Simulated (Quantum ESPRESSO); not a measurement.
# 1T-PtSSe, 1 layer, stepped through the field along the normal, part 2 of 4

Aim: how the results for 1T-PtSSe, 1 layer change with the field along the normal.

Quantum ESPRESSO 7.5; plane-wave DFT, PBE, GBRV ultrasoft pseudopotentials.

So far. Step 2 (Relaxing cell and ions of the reference):  The last row is no step: it is a fresh SCF in the final cell with a new plane-wave basis, +0 meV from the row before.

**3. SCF with pw.x, 0 V/Å**

The self-consistent run of this member.

Level of this step: plane-wave DFT, PBE, GBRV ultrasoft pseudopotentials (Quantum ESPRESSO 7.5).

m0.scf.in reads:

```
&control
  prefix = 'm0.scf'
  outdir = './out'
  pseudo_dir = './pseudo'
  calculation = 'scf'
  tprnfor = .true.
  tefield = .true.
  dipfield = .true.
/
&system
  ibrav = 0
  nat = 3
  ntyp = 3
  ecutwfc = 40
  ecutrho = 200
  occupations = 'smearing'
  smearing = 'fd'
  degauss = 0.002
  edir = 3
  emaxpos = 0.97
  eopreg = 0.04
  eamp = 0.0
  nbnd = 20
/
&electrons
  conv_thr = 1e-09
  mixing_beta = 0.4
  electron_maxstep = 120
  mixing_mode = 'plain'
/
ATOMIC_SPECIES
  Se  78.9710  se_pbe_v1.uspp.F.UPF
  Pt  195.0840  pt_pbe_v1.4.uspp.F.UPF
  S   32.0600  s_pbe_v1.4.uspp.F.UPF
CELL_PARAMETERS angstrom
  3.62152478900000 0.00000000000000 0.00000000000000
  -1.81076239500000 3.13633246800000 0.00000000000000
  0.00000000000000 0.00000000000000 19.12240764700000
ATOMIC_POSITIONS crystal
  Se  0.666666666700 0.333333333300 0.434561167000
  Pt  0.000000000000 0.000000000000 0.505260447200
  S   0.333333333300 0.666666666700 0.568899914800
K_POINTS automatic
  12 12 1 0 0 0
```

Command:

```console
$ OMP_NUM_THREADS=1 mpirun -n 4 pw.x -nk 4 -in m0.scf.in > m0.scf.out
```

The program printed:

```text
[banner, memory and clock lines left out]
Program PWSCF v.7.5 starts
[citation notice left out]

[...]
bravais-lattice index     =            0
     lattice parameter (alat)  =       6.8437  a.u.
     unit-cell volume          =    1465.7258 (a.u.)^3
     number of atoms/cell      =            3
     number of atomic types    =            3
     number of electrons       =        28.00
     number of Kohn-Sham states=           20
     kinetic-energy cutoff     =      40.0000  Ry
     charge density cutoff     =     200.0000  Ry
     scf convergence threshold =      1.0E-09
     mixing beta               =       0.4000
     number of iterations used =            8  plain     mixing
     Exchange-correlation=  SLA  PW   PBX  PBC
                           (   1   4   3   4   0   0   0)

[...]
PseudoPot. # 1 for Se read from file:
     ./pseudo/se_pbe_v1.uspp.F.UPF
     Pseudo is Ultrasoft + core correction, Zval =  6.0
     Generated by new atomic code, or converted to UPF format
     Using radial grid of  877 points,  6 beta functions with:
                l(1) =   0
                l(2) =   0
                l(3) =   1
                l(4) =   1
                l(5) =   2
                l(6) =   2
     Q(r) pseudized with  8 coefficients,  rinner =    1.300   1.300   1.300
                                                       1.300   1.300

     PseudoPot. # 2 for Pt read from file:
     ./pseudo/pt_pbe_v1.4.uspp.F.UPF
     Pseudo is Ultrasoft + core correction, Zval = 16.0
     Generated by new atomic code, or converted to UPF format
     Using radial grid of  985 points,  6 beta functions with:
                l(1) =   0
                l(2) =   0
                l(3) =   1
                l(4) =   1
                l(5) =   2
                l(6) =   2
     Q(r) pseudized with  8 coefficients,  rinner =    1.300   1.300   1.300
                                                       1.300   1.300

     PseudoPot. # 3 for S  read from file:
     ./pseudo/s_pbe_v1.4.uspp.F.UPF
     Pseudo is Ultrasoft + core correction, Zval =  6.0
     Generated by new atomic code, or converted to UPF format
     Using radial grid of  907 points,  6 beta functions with:
                l(1) =   0
                l(2) =   0
                l(3) =   1
                l(4) =   1
                l(5) =   2
                l(6) =   2
     Q(r) pseudized with  8 coefficients,  rinner =    1.300   1.300   1.300
                                                       1.300   1.300

     atomic species   valence    mass     pseudopotential
     Se                6.00    78.97100     Se( 1.00)
     Pt               16.00   195.08400     Pt( 1.00)
     S                 6.00    32.06000     S ( 1.00)

     No symmetry found

[...]
number of k points=    74  Fermi-Dirac smearing, width (Ry)=  0.0020
[...]
Dense  grid:    70063 G-vectors     FFT dimensions: (  32,  32, 180)

     Smooth grid:    50035 G-vectors     FFT dimensions: (  27,  27, 150)

     Initial potential from superposition of free atoms

     starting charge      27.4999, renormalised to      28.0000

     negative rho (up, down):  1.790E-01 0.000E+00

     Adding external electric field

     Computed dipole along edir(3) :
        Dipole                0.0277 Ry au,          0.0705 Debye
        Dipole field          0.0002 Ry au,

        Potential amp.       -0.0165 Ry
        Total length         34.6907 bohr

     Starting wfcs are   20 randomized atomic wfcs

     per-process dynamical memory:    85.0 Mb

     Self-consistent Calculation

     iteration #  1     ecut=    40.00 Ry     beta= 0.40
     Davidson diagonalization with overlap
     ethr =  1.00E-02,  avg # of iterations =  8.0

     negative rho (up, down):  1.681E-01 0.000E+00

     Adding external electric field

     Computed dipole along edir(3) :
        Dipole               -0.1018 Ry au,         -0.2589 Debye
        Dipole field         -0.0009 Ry au,

        Potential amp.        0.0606 Ry
        Total length         34.6907 bohr

     total energy              =    -277.70549109 Ry
     estimated scf accuracy    <       2.08657249 Ry

     iteration #  2     ecut=    40.00 Ry     beta= 0.40
[...]
negative rho (up, down):  1.700E-01 0.000E+00

[...]
Dipole               -0.0281 Ry au,         -0.0714 Debye
[...]
total energy              =    -278.27904758 Ry
     estimated scf accuracy    <       1.37397256 Ry

     iteration #  3     ecut=    40.00 Ry     beta= 0.40
[...]
negative rho (up, down):  1.692E-01 0.000E+00

[...]
Dipole               -0.2511 Ry au,         -0.6382 Debye
[...]
total energy              =    -278.46088443 Ry
     estimated scf accuracy    <       0.03843249 Ry

     iteration #  4     ecut=    40.00 Ry     beta= 0.40
[...]
negative rho (up, down):  1.685E-01 0.000E+00

[...]
Dipole               -0.0855 Ry au,         -0.2173 Debye
[...]
total energy              =    -278.46230844 Ry
     estimated scf accuracy    <       0.16914725 Ry

     iteration #  5     ecut=    40.00 Ry     beta= 0.40
[...]
negative rho (up, down):  1.680E-01 0.000E+00

[...]
Dipole               -0.0862 Ry au,         -0.2190 Debye
[...]
total energy              =    -278.47350022 Ry
     estimated scf accuracy    <       0.00476528 Ry

     iteration #  6     ecut=    40.00 Ry     beta= 0.40
[...]
negative rho (up, down):  1.682E-01 0.000E+00

[...]
Dipole               -0.0900 Ry au,         -0.2287 Debye
[...]
total energy              =    -278.47418010 Ry
     estimated scf accuracy    <       0.00120566 Ry

[...]
iteration #  9     ecut=    40.00 Ry     beta= 0.40
[...]
negative rho (up, down):  1.682E-01 0.000E+00

[...]
Dipole               -0.0873 Ry au,         -0.2220 Debye
[...]
total energy              =    -278.47448225 Ry
     estimated scf accuracy    <       0.00000027 Ry

     iteration # 10     ecut=    40.00 Ry     beta= 0.40
[...]
negative rho (up, down):  1.682E-01 0.000E+00

[...]
Dipole               -0.0873 Ry au,         -0.2218 Debye
[...]
total energy              =    -278.47448240 Ry
     estimated scf accuracy    <       0.00000007 Ry

     iteration # 11     ecut=    40.00 Ry     beta= 0.40
[...]
negative rho (up, down):  1.683E-01 0.000E+00

[...]
Dipole               -0.0873 Ry au,         -0.2218 Debye
[...]
total energy              =    -278.47448242 Ry
     estimated scf accuracy    <       0.00000003 Ry

     iteration # 12     ecut=    40.00 Ry     beta= 0.40
[...]
negative rho (up, down):  1.683E-01 0.000E+00

[...]
Dipole               -0.0872 Ry au,         -0.2217 Debye
[...]
End of self-consistent calculation

          k = 0.0000 0.0000 0.0000 (  6157 PWs)   bands (ev):

   -54.5153 -54.5153 -54.4562 -15.8016 -13.7694  -7.0362  -7.0362  -6.9151
    -4.5996  -4.5996  -2.9238  -2.3077  -1.8133  -1.8133   1.3931   1.3931
     3.0099   3.8591   3.9069   4.2155

          k = 0.0000 0.0962 0.0000 (  6192 PWs)   bands (ev):

   -54.5165 -54.5156 -54.4561 -15.7204 -13.7778  -7.0601  -6.9866  -6.8206
    -4.7161  -4.6614  -3.1344  -2.2995  -1.7917  -1.7417   0.9209   1.2753
     3.1934   4.0366   4.0596   4.6127

[...]
the Fermi energy is    -1.1073 ev

!    total energy              =    -278.47448244 Ry
     estimated scf accuracy    <          7.8E-10 Ry
     smearing contrib. (-TS)   =      -0.00000000 Ry
     internal energy E=F+TS    =    -278.47448244 Ry

     The total energy is F=E-TS. E is the sum of the following terms:
     one-electron contribution =   -1046.44275906 Ry
     hartree contribution      =     526.41245775 Ry
     xc contribution           =     -94.98963439 Ry
     ewald contribution        =     336.54538801 Ry
     electric field correction =       0.00006525 Ry

     convergence has been achieved in  12 iterations

     negative rho (up, down):  1.683E-01 0.000E+00

     Forces acting on atoms (cartesian axes, Ry/au):

     atom    1 type  1   force =     0.00000016    0.00000007   -0.00350464
     atom    2 type  2   force =    -0.00000064   -0.00000011    0.00033708
     atom    3 type  3   force =     0.00000048    0.00000005    0.00316756

     Total force =     0.004736     Total SCF correction =     0.000136

[...]
```

Run time: 1.7 min. Hardware: 4 MPI ranks of Arm Neoverse N1, shared host; peak memory 0.67 GiB; 7 min of CPU time.

Numbers from this step:

* free energy: -3788.8384 eV
* Fermi energy: -1.107 eV
* dipole along the normal: -0.04616 e·Å
* valence top, on the run's zero: -1.702 eV
* conduction bottom, on the run's zero: -0.1518 eV
* gap by band count: 1.551 eV

**4. Potential by pp.x, 0 V/Å**

plot_num = 11 writes the bare and Hartree potential, from which vacuum levels or, in a crystal, the mean potential are read.

m0.pot.in reads:

```
&inputpp
  prefix = 'm0.scf'
  outdir = './out'
  filplot = 'm0.pot.dat'
  plot_num = 11
/
```

Command:

```console
$ OMP_NUM_THREADS=1 mpirun -n 4 pp.x -in m0.pot.in > m0.pot.out
```

The program printed:

```text
[banner, memory and clock lines left out]
Program POST-PROC v.7.5 starts

          URL

     ./out/m0.scf.save/

     IMPORTANT: XC functional enforced from input :
     Exchange-correlation= PBE
                           (   1   4   3   4   0   0   0)
     Any further DFT definition will be discarded
     Please, verify this is what you really want

     negative rho (up, down):  1.683E-01 0.000E+00

     Adding external electric field

     Computed dipole along edir(3) :
        Dipole               -0.0872 Ry au,         -0.2217 Debye
        Dipole field         -0.0007 Ry au,

        Potential amp.        0.0519 Ry
        Total length         34.6907 bohr

     Calling punch_plot, plot_num =  11

     Adding external electric field

     Computed dipole along edir(3) :
        Dipole               -0.0872 Ry au,         -0.2217 Debye
        Dipole field         -0.0007 Ry au,

        Potential amp.        0.0519 Ry
        Total length         34.6907 bohr

     Writing data to file  m0.pot.dat
     Message from routine chdens:
     namelist plot not found or invalid, exiting
```

Run time: 1.6 s. Hardware: 4 MPI ranks; peak memory 0.09 GiB; 5.8 s of CPU time.

Read from the output:

* slope of the potential above: 3.52e-5 eV/Å
* upper vacuum line continued to the top atoms, over the valence top: 6.340 eV
* slope of the potential below: -4.16e-5 eV/Å
* lower vacuum line continued to the bottom atoms, over the valence top: 5.605 eV
* vacuum level at the upper face over the valence top of the mesh: 6.341 eV
* vacuum level at the lower face over the valence top of the mesh: 5.605 eV

Electrostatic potential energy of an electron, with the sawtooth; zero at the highest filled level of the SCF mesh. Potential energy, planar mean against z:

```
z (Å)  potential energy, planar mean (eV)
  0.0                                5.79
  0.5                                5.61
  1.0                                5.61
  1.5                                5.61
  2.0                                5.61
  2.5                                5.61
  3.0                                5.61
  3.5                                5.61
  4.0                                5.60
  4.5                                5.60
  5.0                                5.60
  5.5                                5.59
  6.0                                5.55
  6.5                                5.37
  7.0                                4.62
  7.5                                1.39
  8.0                               -8.82
  8.5                               -12.1
  9.0                               -7.78
  9.5                               -13.2
 10.0                               -11.8
 10.5                               -8.43
 11.0                               -8.61
 11.5                               0.518
 12.0                                5.08
 12.5                                6.07
 13.0                                6.28
 13.5                                6.33
 14.0                                6.34
 14.5                                6.34
 15.0                                6.34
 15.5                                6.34
 16.0                                6.34
 16.5                                6.34
 17.0                                6.34
 17.5                                6.34
 18.0                                6.34
 18.5                                6.33
 19.0                                5.91
```

[end of part 2 of 4]

[Logs are printed without paths, hosts, clocks, repeated set-up lines and the standing remarks that a program may print on its own settings, such as how far it seeks lower states.]

[Hosts, paths, dates, database ids (printed as entryN), source tags and the programs' standing remarks are cut or masked in the printed files.]

[Maps of the electrostatic potential energy from the unnamed code leave out the sawtooth potential of an applied field or a dipole correction, so their vacuum need not be flat; planar profiles and work functions include it.]
